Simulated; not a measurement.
# 1T-TaS2 bilayer (AB) in a perpendicular field, part 3 of 3

Aim: how the 1T-TaS2 bilayer (AB) screens a field along its normal, and what the field does to its bands. A positive field points along +c.

Plane-wave DFT, PBEsol-D3(BJ), built-in PAW.

So far. Step 7 (Atoms held, field -0.3 V/Å): The dipole is -0.168 e·Å. Step 8 (Response, atoms held): The induced dipole is that of a conductor 10.84 Å thick.

## Step 9: The same run with other settings: basis.xc_grid = 1

This step: plane-wave DFT, PBEsol-D3(BJ), built-in PAW.

A run with a changed input: it repeats the earlier run at 0.1 V/Å with basis.xc_grid to 1.

File input.yaml:

```yaml
crystal:
  lattice:
    - [3.2890191733, 0.0, 0.0]
    - [-1.6445095866, 2.8483741576, 0.0]
    - [0.0, 0.0, 26.8926040095]
  atoms:
    - { symbol: S, position: [0.6666666667, 0.3333333333, 0.3346645047] }
    - { symbol: Ta, position: [0.0, 0.0, 0.3922771069] }
    - { symbol: S, position: [0.3333333333, 0.6666666667, 0.4495855124] }
    - { symbol: S, position: [0.0, 0.0, 0.5504144872] }
    - { symbol: Ta, position: [0.3333333333, 0.6666666667, 0.6077228928] }
    - { symbol: S, position: [0.6666666667, 0.3333333333, 0.6653354953] }
kpoints:
  mp_grid: { grid: [18, 18, 1] }
  band_path:
    path: [[0, 0, 0], [0.5, 0, 0], [0.33333333, 0.33333333, 0], [0, 0, 0]]
    npoints: 16
hamiltonian:
  xc: pbesol
  dispersion: d3bj
scf:
  occupations: { method: fermi_dirac, width: 0.05 }
  convergence: { dr2_threshold: 1.0e-10 }
efield:
  axis: 3
  dipole_correction: true
  ramp_position: 0.9535
  ramp_width: 0.093
  amplitude: 0.1
output:
  write_potential: true
  write_density: true
  volumetric_format: npy
basis:
  xc_grid: 1
```

Run with:

```bash
> dft run input.yaml --threads 4 --pin off --max-ram 6144MiB --backend cpu --events-out ev --progress --plain --runs-dir out
```

Numbers of over 12 decimals in the logs are rounded to 6 here.

The program printed:

```text
[...]
Crystal: 6 atoms, lattice volume = 251.940 Å³
Basis set: ecut = 420 eV, 5021 PW (Γ)
Bands: 31, of which v1, the nominal top of the filled ones, is band 25 counted from 1 (24 counted from 0)
Symmetry: 6 space group operations
k-points: 37 of 324 (time reversal used)
[...]
SCF iter   1: F=—  HF=-23161.928380 eV  |F-HF|=—  |Δ(HF+E_count)|=         —  Δρ=3.15e-2  dr2=3.07e0  ethr=3.10e-3  p=0.057 e·Å  D=4.12e-2 V/Å  ΔV_dip=-1.11 eV  dr2_dipole=3.21e-5  V_vac-E_F(+/−)=6.83/5.57 eV  ⟨swp⟩=8.5  Hψ=6110  notcnv=0  defer=2
[...]
SCF iter  10: F=-23160.923546 eV  HF=-23160.923546 eV  |F-HF|=3.27e-11  |Δ(HF+E_count)|=  3.93e-10  Δρ=1.05e-7  dr2=2.80e-11  ethr=1.00e-12  p=0.056 e·Å  D=4.03e-2 V/Å  ΔV_dip=-1.08 eV  dr2_dipole=2.50e-13  V_vac-E_F(+/−)=5.76/4.47 eV  ⟨swp⟩=7.6  Hψ=4546  notcnv=0
SCF 1 converged in 10 iterations: F = -23160.923546 eV  dr2 = 2.80e-11
[...]
SCF converged after 10 iterations
Free energy (F): -23160.923546 eV
[...]
Internal energy: -23160.900935 eV  (E = F + TS)
E sigma→0 (E₀):  -23160.912241 eV
Entropy (-TS):   -0.022612 eV (-3.769 meV/atom)
Fermi energy:    1.929824 eV
Dipole field:    D = 0.040317 V/Å  (p = 0.056133 e·Å, saw-weighted, corrected)
Work function:   not extracted (applied field tilts the vacuum); planar V_es + V_field profile in the machine report
[...]
--- Band table (eV; the first three rows and the last of 37) ---
  k-point 0: bands = [... 21 lower, 1.3764, 1.4983, 1.4983, 2.0774, 2.1588, 2.1588, 2.1818, 2.1818, ... 2 higher]
  k-point 1: bands = [... 21 lower, 1.0159, 1.1173, 1.2332, 2.0726, 2.2598, 2.4113, 2.4222, 2.4742, ... 2 higher]
  k-point 2: bands = [... 21 lower, 0.2786, 0.7061, 0.8217, 1.9738, 2.1589, 2.7406, 2.8414, 2.9248, ... 2 higher]
  k-point 36: bands = [... 21 lower, -1.6416, -1.1819, -1.1773, 3.3090, 3.5549, 3.5589, 3.6964, 3.6993, ... 2 higher]
```

Run time: 9.5 s. Hardware: 4 threads of Intel Xeon Platinum 8488C (Sapphire Rapids), shared host; peak memory 0.73 GiB; 36 s of CPU time.

This step gave:

| Property | Result |
| --- | --- |
| energy at zero smearing | -23160.9122 eV |
| dipole along the normal | 0.05613 e·Å |

The electronic bands at the labelled points (eV, zero at the Fermi level):

```csv
point,band 21,band 22,band 23,band 24,band 25,band 26,band 27,band 28
Γ,-0.55,-0.55,-0.43,-0.43,0.15,0.23,0.23,0.25
halfway,-2.21,-1.98,-1.89,-1.76,-0.69,-0.39,1.51,1.79
M,-2.82,-2.72,-1.88,-1.66,-1.39,-1.05,2.87,2.88
halfway,-3.42,-3.37,-3.06,-2.61,-0.09,0.25,2.40,2.52
K,-3.60,-3.57,-3.11,-3.11,1.38,1.63,1.63,1.77
halfway,-3.17,-2.99,-2.06,-1.90,0.27,0.36,0.68,1.11
Γ,-0.55,-0.55,-0.43,-0.43,0.15,0.23,0.23,0.25
```

```csv
quantity,this run,earlier run,difference
dipole along the normal (e·Å),0.05613,0.05613,0
```

The dipole moves by under 0.5 % or 5e-5 e·Å.

Of the bands kept, 2 cross the Fermi level on this path.

## Step 10: Varying the input: scf.mixing.algorithm = "broyden" and scf.mixing.beta = 0.1

Another changed input: it repeats the earlier run at 0.1 V/Å with scf.mixing.algorithm to broyden and scf.mixing.beta to 0.1.

Edit input.yaml of step 9 so:

```diff
@@ -23,2 +23,3 @@
   convergence: { dr2_threshold: 1.0e-10 }
+  mixing: { algorithm: broyden, beta: 0.1 }
 efield:
@@ -33,3 +34 @@
   volumetric_format: npy
-basis:
-  xc_grid: 1
```

The program printed:

```text
[...]
Crystal: 6 atoms, lattice volume = 251.940 Å³
Basis set: ecut = 420 eV, 5021 PW (Γ)
Bands: 31, of which v1, the nominal top of the filled ones, is band 25 counted from 1 (24 counted from 0)
Symmetry: 6 space group operations
k-points: 37 of 324 (time reversal used)
[...]
SCF iter   1: F=—  HF=-23161.928380 eV  |F-HF|=—  |Δ(HF+E_count)|=         —  Δρ=3.15e-2  dr2=3.07e0  ethr=3.10e-3  p=0.057 e·Å  D=4.12e-2 V/Å  ΔV_dip=-1.11 eV  dr2_dipole=3.21e-5  V_vac-E_F(+/−)=6.83/5.57 eV  ⟨swp⟩=8.5  Hψ=6110  notcnv=0  defer=2
[...]
SCF iter  30: F=-23160.923546 eV  HF=-23160.923546 eV  |F-HF|=2.18e-11  |Δ(HF+E_count)|=  4.55e-10  Δρ=1.07e-7  dr2=2.42e-11  ethr=1.00e-12  p=0.056 e·Å  D=4.03e-2 V/Å  ΔV_dip=-1.08 eV  dr2_dipole=6.28e-14  V_vac-E_F(+/−)=5.76/4.47 eV  ⟨swp⟩=6.1  Hψ=4084  notcnv=0
SCF 1 converged in 30 iterations: F = -23160.923546 eV  dr2 = 2.42e-11
[...]
SCF converged after 30 iterations
Stability not checked: this state was not tested for a lower state beside it, because the mixer in use, unlike msr1, does not test its closes by its own steps (another_mixer; see scf.mixing.algorithm and scf.lower_state_search)
Free energy (F): -23160.923546 eV
[...]
Internal energy: -23160.900935 eV  (E = F + TS)
E sigma→0 (E₀):  -23160.912241 eV
Entropy (-TS):   -0.022612 eV (-3.769 meV/atom)
Fermi energy:    1.929825 eV
Dipole field:    D = 0.040317 V/Å  (p = 0.056134 e·Å, saw-weighted, corrected)
Work function:   not extracted (applied field tilts the vacuum); planar V_es + V_field profile in the machine report
[...]
--- Band table (eV; the first three rows and the last of 37) ---
  k-point 0: bands = [... 21 lower, 1.3764, 1.4983, 1.4983, 2.0774, 2.1588, 2.1588, 2.1818, 2.1818, ... 2 higher]
  k-point 1: bands = [... 21 lower, 1.0159, 1.1173, 1.2332, 2.0726, 2.2598, 2.4113, 2.4222, 2.4742, ... 2 higher]
  k-point 2: bands = [... 21 lower, 0.2786, 0.7061, 0.8217, 1.9738, 2.1589, 2.7406, 2.8414, 2.9248, ... 2 higher]
  k-point 36: bands = [... 21 lower, -1.6416, -1.1819, -1.1773, 3.3090, 3.5549, 3.5589, 3.6964, 3.6993, ... 2 higher]
```

The job ended after 15 s (4 threads; peak memory 0.72 GiB).

The electronic bands at the labelled points (eV, zero at the Fermi level):

(Unchanged from step 9.)

```csv
quantity,this run,earlier run,difference
dipole along the normal (e·Å),0.05613,0.05613,3.6e-7
```

The dipole moves by under 0.5 % or 5e-5 e·Å. The run took 30 SCF cycles against 10.

Of the bands kept, 2 cross the Fermi level on this path.

## Step 11: Summary of results

```
gap without field                          : none
work function, upper face                  : 5.15 eV
equivalent conductor thickness, atoms held : 10.8 Å
```

What this shows: The induced dipole equals that of a perfect conductor 10.84 Å thick, while the outer atoms lie 8.89 Å apart. There is no gap over 0.03 eV, with or without the field. The first relaxation ran with spin and lost its moment, and the later runs have none; other magnetic states were not tried. Spin-orbit coupling is left out, which matters for the bands of elements this heavy. With this functional, D3(BJ) tends to leave the relaxed cell short of measured lattice constants, by some per cent.

[Logs are printed without paths, hosts, clocks, repeated set-up lines and the standing remarks that a program may print on its own settings, such as how far it seeks lower states.]

[Hosts, paths, dates, database ids (printed as entryN), source tags and the programs' standing remarks are cut or masked in the printed files.]

[Maps of the electrostatic potential energy from the program leave out the sawtooth potential of an applied field or a dipole correction, so their vacuum need not be flat; planar profiles and work functions include it.]
